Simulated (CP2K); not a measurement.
# Core excitations of Eigen cation, part 2 of 2

Wanted: line positions and strengths at the O K edge of Eigen cation.

CP2K 2026.2; core excitations of Eigen cation by linear-response TDDFT with core-valence separation.

So far. Step 2 (Geometry): The optimisation converged. Bond lengths (Å): O–H 0.974 to 1.038.

### Step 4. GW2X correction, O K edge

Level of this step: core excitations by linear-response TDDFT with core-valence separation, all-electron GAPW, PBEh(45%), GW2X correction of the core level (CP2K).

Changed: GW2X switched on. The orbitals of the earlier run with this functional and basis are copied in, so most of the SCF is skipped.

run.inp reads:

```
&GLOBAL
  PROJECT mol
  RUN_TYPE ENERGY
  PRINT_LEVEL LOW
  PREFERRED_DIAG_LIBRARY SCALAPACK
&END GLOBAL
&FORCE_EVAL
  &DFT
    BASIS_SET_FILE_NAME EMSL_BASIS_SETS
    POTENTIAL_FILE_NAME POTENTIAL
    AUTO_BASIS RI_XAS MEDIUM
    CHARGE 1
    &MGRID
      CUTOFF 300
      REL_CUTOFF 50
      NGRIDS 5
    &END MGRID
    &QS
      METHOD GAPW
    &END QS
    &POISSON
      PERIODIC NONE
      PSOLVER WAVELET
    &END POISSON
    &SCF
      SCF_GUESS RESTART
      EPS_SCF 1.0E-07
      MAX_SCF 60
    &END SCF
    &XC
      &XC_FUNCTIONAL
        &HYB_GGA_XC_PBEH
          _BETA 0.45
        &END HYB_GGA_XC_PBEH
      &END XC_FUNCTIONAL
      &HF
        FRACTION 0.45
        &MEMORY
          MAX_MEMORY 4800
        &END MEMORY
      &END HF
    &END XC
    &XAS_TDP
      &DONOR_STATES
        DEFINE_EXCITED BY_INDEX
        ATOM_LIST 1 2 3 4
        STATE_TYPES 1s 1s 1s 1s
        N_SEARCH 4
        LOCALIZE
      &END DONOR_STATES
      TAMM_DANCOFF T
      N_EXCITED 24
      GRID O 150 200
      &KERNEL
        RI_REGION 3
        &XC_FUNCTIONAL
          &HYB_GGA_XC_PBEH
            _BETA 0.45
          &END HYB_GGA_XC_PBEH
        &END XC_FUNCTIONAL
        &EXACT_EXCHANGE
          FRACTION 0.45
        &END EXACT_EXCHANGE
      &END KERNEL
      &GW2X
      &END GW2X
    &END XAS_TDP
    &LOCALIZE
    &END LOCALIZE
  &END DFT
  &SUBSYS
    &CELL
      ABC 14 14 14
      PERIODIC NONE
    &END CELL
    &TOPOLOGY
      &CENTER_COORDINATES
      &END CENTER_COORDINATES
    &END TOPOLOGY
    &COORD
      O     0.736524    0.373432    0.202096
      O    -0.058271    0.920050   -2.128090
      O     0.831310   -2.196590    0.373359
      O    -1.304890    1.005990    1.620807
      H     0.815979   -0.645628    0.327133
      H     0.484672    0.563073   -0.787318
      H    -0.054858    0.693977    0.780159
      H    -0.269983    0.247147   -2.799552
      H     0.359227    1.657083   -2.609027
      H     0.165220   -2.715672    0.859049
      H     1.671761   -2.679010    0.473603
      H    -2.147953    1.288486    1.224180
      H    -1.228737    1.487663    2.463601
    &END COORD
    &KIND O
      BASIS_SET aug-cc-pVDZ
      POTENTIAL ALL
    &END KIND
    &KIND H
      BASIS_SET aug-cc-pVDZ
      POTENTIAL ALL
    &END KIND
  &END SUBSYS
&END FORCE_EVAL
```

Run with:

```console
OMP_NUM_THREADS=2 cp2k.psmp -i run.inp -o run.out
```

Numbers of over 12 decimals in the logs are rounded to 6 here.

Output:

```text
 [... SCF ...]
 Total energy:                                              -305.844140
 [...]
  # Start of calculations for donor state of type 1s for atom   2 of kind O
    The following localized MO(s) have been associated with the donor state(s)
    based on the overlap with the components of a minimal STO basis:
                                             Spin   MO index     overlap(sum)
                                                1          2          0.99794
    The next best overlap for spin 1 is 0.00000 for MO with index    1
    Mulliken population analysis retricted to the associated MO(s) yields:
                                                  Spin  MO index     charge
                                                     1         2      0.998
    - GW2X correction for donor MO with spin  1 and MO index    2:
                             iteration                convergence (eV)
                                     1                       17.029565
                                     2                        3.364224
                                     3                        0.052941
                                     4                        0.000012
      Final GW2X shift for this donor MO (eV):   6.058585
    Calculations done:
    First singlet XAS excitation energy (eV):                537.067122
    Ionization potentials for XPS (GW2X):                    544.644237
  # Start of calculations for donor state of type 1s for atom   3 of kind O
    The following localized MO(s) have been associated with the donor state(s)
    based on the overlap with the components of a minimal STO basis:
                                             Spin   MO index     overlap(sum)
                                                1          4          0.99795
    The next best overlap for spin 1 is 0.00000 for MO with index    1
    Mulliken population analysis retricted to the associated MO(s) yields:
                                                  Spin  MO index     charge
                                                     1         4      0.998
    - GW2X correction for donor MO with spin  1 and MO index    4:
                             iteration                convergence (eV)
[...]
Final GW2X shift for this donor MO (eV):   6.046912
    Calculations done:
    First singlet XAS excitation energy (eV):                536.953204
    Ionization potentials for XPS (GW2X):                    544.410985
  # Computing the RI 3-center Exchange integrals for batch    2(/   2) of 2 atoms of kind: O
  # Start of calculations for donor state of type 1s for atom   1 of kind O
    The following localized MO(s) have been associated with the donor state(s)
    based on the overlap with the components of a minimal STO basis:
                                             Spin   MO index     overlap(sum)
                                                1          1          0.99658
    The next best overlap for spin 1 is 0.00000 for MO with index    1
    Mulliken population analysis retricted to the associated MO(s) yields:
                                                  Spin  MO index     charge
                                                     1         1      0.997
    - GW2X correction for donor MO with spin  1 and MO index    1:
                             iteration                convergence (eV)
[...]
Final GW2X shift for this donor MO (eV):   5.976552
    Calculations done:
    First singlet XAS excitation energy (eV):                538.672095
    Ionization potentials for XPS (GW2X):                    545.165697
  # Start of calculations for donor state of type 1s for atom   4 of kind O
    The following localized MO(s) have been associated with the donor state(s)
    based on the overlap with the components of a minimal STO basis:
                                             Spin   MO index     overlap(sum)
                                                1          3          0.99793
    The next best overlap for spin 1 is 0.00000 for MO with index    1
    Mulliken population analysis retricted to the associated MO(s) yields:
                                                  Spin  MO index     charge
                                                     1         3      0.998
    - GW2X correction for donor MO with spin  1 and MO index    3:
                             iteration                convergence (eV)
[...]
3                        0.054040
                                     4                        0.000012
      Final GW2X shift for this donor MO (eV):   6.051335
    Calculations done:
    First singlet XAS excitation energy (eV):                536.975645
    Ionization potentials for XPS (GW2X):                    544.458660
  !===========================================================================!
  !     End of TDDFPT driven X-rays absorption spectroscopy calculations      !
  !===========================================================================!
 ENERGY| Total FORCE_EVAL ( QS ) energy [hartree]           -304.534479
```

Wall time 29 s (2 threads of Arm Neoverse V1, shared host); peak memory 1.9 GiB.

The closing ENERGY line (-304.534 Ha) differs from the SCF total energy (-305.844 Ha); it is printed after the GW2X step and isn't used here.

Against PBEh(45%) in aug-cc-pVDZ, the leading lines move by +5.98 eV (O1, to 539.89), +6.05 eV (O2, to 538.50), +6.05 eV (O3, to 538.40) and +6.05 eV (O4, to 538.42).

```tsv
atom	GW2X shift (eV)	core ionisation energy (eV)	leading line (eV)	term value (eV)
O1	5.98	545.17	539.89	5.28
O2	6.06	544.64	538.50	6.14
O3	6.05	544.41	538.40	6.01
O4	6.05	544.46	538.42	6.04
```

### Step 5. Another functional, O K edge

Changed: functional from PBEh(45%) to PBE.

run.inp reads:

```
&GLOBAL
  PROJECT mol
  RUN_TYPE ENERGY
  PRINT_LEVEL LOW
  PREFERRED_DIAG_LIBRARY SCALAPACK
&END GLOBAL
&FORCE_EVAL
  &DFT
    BASIS_SET_FILE_NAME EMSL_BASIS_SETS
    POTENTIAL_FILE_NAME POTENTIAL
    AUTO_BASIS RI_XAS MEDIUM
    CHARGE 1
    &MGRID
      CUTOFF 300
      REL_CUTOFF 50
      NGRIDS 5
    &END MGRID
    &QS
      METHOD GAPW
    &END QS
    &POISSON
      PERIODIC NONE
      PSOLVER WAVELET
    &END POISSON
    &SCF
      SCF_GUESS ATOMIC
      EPS_SCF 1.0E-07
      MAX_SCF 60
    &END SCF
    &XC
      &XC_FUNCTIONAL
        &PBE
        &END PBE
      &END XC_FUNCTIONAL
    &END XC
    &XAS_TDP
      &DONOR_STATES
        DEFINE_EXCITED BY_INDEX
        ATOM_LIST 1 2 3 4
        STATE_TYPES 1s 1s 1s 1s
        N_SEARCH 4
        LOCALIZE
      &END DONOR_STATES
      TAMM_DANCOFF T
      N_EXCITED 24
      GRID O 150 200
      &KERNEL
        RI_REGION 3
        &XC_FUNCTIONAL
          &PBE
          &END PBE
        &END XC_FUNCTIONAL
      &END KERNEL
    &END XAS_TDP
    &LOCALIZE
    &END LOCALIZE
  &END DFT
  &SUBSYS
    &CELL
      ABC 14 14 14
      PERIODIC NONE
    &END CELL
    &TOPOLOGY
      &CENTER_COORDINATES
      &END CENTER_COORDINATES
    &END TOPOLOGY
    &COORD
      O     0.736524    0.373432    0.202096
      O    -0.058271    0.920050   -2.128090
      O     0.831310   -2.196590    0.373359
      O    -1.304890    1.005990    1.620807
      H     0.815979   -0.645628    0.327133
      H     0.484672    0.563073   -0.787318
      H    -0.054858    0.693977    0.780159
      H    -0.269983    0.247147   -2.799552
      H     0.359227    1.657083   -2.609027
      H     0.165220   -2.715672    0.859049
      H     1.671761   -2.679010    0.473603
      H    -2.147953    1.288486    1.224180
      H    -1.228737    1.487663    2.463601
    &END COORD
    &KIND O
      BASIS_SET aug-cc-pVDZ
      POTENTIAL ALL
    &END KIND
    &KIND H
      BASIS_SET aug-cc-pVDZ
      POTENTIAL ALL
    &END KIND
  &END SUBSYS
&END FORCE_EVAL
```

Output:

```text
 [... SCF ...]
 Total energy:                                              -305.833898
 [...]
  # Start of calculations for donor state of type 1s for atom   2 of kind O
    The following localized MO(s) have been associated with the donor state(s)
    based on the overlap with the components of a minimal STO basis:
                                             Spin   MO index     overlap(sum)
                                                1          2          0.99723
[...]
Mulliken population analysis retricted to the associated MO(s) yields:
                                                  Spin  MO index     charge
                                                     1         3      0.998
    Calculations done:
    First singlet XAS excitation energy (eV):                511.103518
  !===========================================================================!
  !     End of TDDFPT driven X-rays absorption spectroscopy calculations      !
  !===========================================================================!
 ENERGY| Total FORCE_EVAL ( QS ) energy [hartree]           -305.833898
```

Run time: 54 s. Hardware: 2 threads; peak memory 1.4 GiB.

For O1, O2, O3 and O4 the rule picks another line of the list in the two runs, so no shift is given.

### Step 6. Another basis, O K edge

Changed: basis from aug-cc-pVDZ to 6-311G**.

run.inp reads:

```
&GLOBAL
  PROJECT mol
  RUN_TYPE ENERGY
  PRINT_LEVEL LOW
  PREFERRED_DIAG_LIBRARY SCALAPACK
&END GLOBAL
&FORCE_EVAL
  &DFT
    BASIS_SET_FILE_NAME EMSL_BASIS_SETS
    POTENTIAL_FILE_NAME POTENTIAL
    AUTO_BASIS RI_XAS MEDIUM
    CHARGE 1
    &MGRID
      CUTOFF 300
      REL_CUTOFF 50
      NGRIDS 5
    &END MGRID
    &QS
      METHOD GAPW
    &END QS
    &POISSON
      PERIODIC NONE
      PSOLVER WAVELET
    &END POISSON
    &SCF
      SCF_GUESS ATOMIC
      EPS_SCF 1.0E-07
      MAX_SCF 60
    &END SCF
    &XC
      &XC_FUNCTIONAL
        &HYB_GGA_XC_PBEH
          _BETA 0.45
        &END HYB_GGA_XC_PBEH
      &END XC_FUNCTIONAL
      &HF
        FRACTION 0.45
        &MEMORY
          MAX_MEMORY 4800
        &END MEMORY
      &END HF
    &END XC
    &XAS_TDP
      &DONOR_STATES
        DEFINE_EXCITED BY_INDEX
        ATOM_LIST 1 2 3 4
        STATE_TYPES 1s 1s 1s 1s
        N_SEARCH 4
        LOCALIZE
      &END DONOR_STATES
      TAMM_DANCOFF T
      N_EXCITED 24
      GRID O 150 200
      &KERNEL
        RI_REGION 3
        &XC_FUNCTIONAL
          &HYB_GGA_XC_PBEH
            _BETA 0.45
          &END HYB_GGA_XC_PBEH
        &END XC_FUNCTIONAL
        &EXACT_EXCHANGE
          FRACTION 0.45
        &END EXACT_EXCHANGE
      &END KERNEL
    &END XAS_TDP
    &LOCALIZE
    &END LOCALIZE
  &END DFT
  &SUBSYS
    &CELL
      ABC 14 14 14
      PERIODIC NONE
    &END CELL
    &TOPOLOGY
      &CENTER_COORDINATES
      &END CENTER_COORDINATES
    &END TOPOLOGY
    &COORD
      O     0.736524    0.373432    0.202096
      O    -0.058271    0.920050   -2.128090
      O     0.831310   -2.196590    0.373359
      O    -1.304890    1.005990    1.620807
      H     0.815979   -0.645628    0.327133
      H     0.484672    0.563073   -0.787318
      H    -0.054858    0.693977    0.780159
      H    -0.269983    0.247147   -2.799552
      H     0.359227    1.657083   -2.609027
      H     0.165220   -2.715672    0.859049
      H     1.671761   -2.679010    0.473603
      H    -2.147953    1.288486    1.224180
      H    -1.228737    1.487663    2.463601
    &END COORD
    &KIND O
      BASIS_SET 6-311G**
      POTENTIAL ALL
    &END KIND
    &KIND H
      BASIS_SET 6-311G**
      POTENTIAL ALL
    &END KIND
  &END SUBSYS
&END FORCE_EVAL
```

Output:

```text
 [... SCF ...]
 Total energy:                                              -305.885516
 [...]
  # Start of calculations for donor state of type 1s for atom   2 of kind O
    The following localized MO(s) have been associated with the donor state(s)
    based on the overlap with the components of a minimal STO basis:
                                             Spin   MO index     overlap(sum)
                                                1          2          0.99959
[...]
Mulliken population analysis retricted to the associated MO(s) yields:
                                                  Spin  MO index     charge
                                                     1         3      1.000
    Calculations done:
    First singlet XAS excitation energy (eV):                530.417213
  !===========================================================================!
  !     End of TDDFPT driven X-rays absorption spectroscopy calculations      !
  !===========================================================================!
 ENERGY| Total FORCE_EVAL ( QS ) energy [hartree]           -305.885516
```

The job ended after 45 s (2 threads; peak memory 1.5 GiB).

Against PBEh(45%) in aug-cc-pVDZ, the leading lines move by -0.07 eV (O1, to 533.84), -0.55 eV (O2, to 531.90), -0.55 eV (O3, to 531.80) and -0.55 eV (O4, to 531.82); the strength of O1's goes from 0.0110 to 0.0166.

```tsv
atom	energy (eV)	states	strength, one atom
O1 (bonded to 3 H, gives 3 H bonds)	532.48	1	0.0042
	533.84	1	0.0166
	533.87	1	0.0186
	536.52	1	0.0033
O2 (bonded to 2 H, takes 1 H bond)	530.51	1	0.0140
	531.90	1	0.0442
	533.38	1	0.0072
	535.36	1	0.0162
O3 (bonded to 2 H, takes 1 H bond)	530.40	1	0.0136
	531.80	1	0.0441
	533.11	1	0.0071
	535.03	1	0.0161
O4 (bonded to 2 H, takes 1 H bond)	530.42	1	0.0136
	531.82	1	0.0440
	533.17	1	0.0073
	535.13	1	0.0161
```

### Step 7. The O K edge level by level

```tsv
level	exact exchange (%)	O1 (eV)	O2 (eV)	O3 (eV)	O4 (eV)
PBE	0	515.43	512.17	512.01	512.05
PBEh(45%)	45	533.91*	532.45*	532.35*	532.37*
PBEh(45%) + GW2X	45	539.89*	538.50*	538.40*	538.42*
```

Leading lines; a star marks one with a weaker line over the strength cut below it.

### Step 8. Outcome

```yaml
o_1s_ionisation_energy_pbeh_45_gw2x: O1 545.17, O2 544.64, O3 544.41 and O4 544.46 eV
o_k_edge_leading_lines_pbeh_45_gw2x: O1 539.89 eV, O2 538.50 eV, O3 538.40 eV and O4 538.42 eV
```

**Reading.** At PBEh(45%) + GW2X the leading lines run from O3 (bonded to 2 H, takes 1 H bond) to O1 (bonded to 3 H, gives 3 H bonds) over 1.49 eV. Lines are vertical, at one geometry, with no vibrational structure. GW2X ionisation energies and lines can be off by 1 to 2 eV either way, and a good line position may hide errors that cancel. These values hold no scalar relativity, about 0.4 eV for O 1s. Rydberg lines, and the discretised continuum above threshold, depend on the basis and the box. This is one low-energy arrangement of the cluster, relaxed without a dispersion correction; others exist. The ion (charge +1) is isolated, with no counter-ion or solvent.

[Banner, clock and machine lines of the logs are left out without a mark of their own.]

[Logs are printed without paths, hosts, clocks, repeated set-up lines and the standing remarks that a program may print on its own settings, such as how far it seeks lower states.]

[Hosts, paths, dates, database ids (printed as entryN), source tags and the programs' standing remarks are cut or masked in the printed files.]
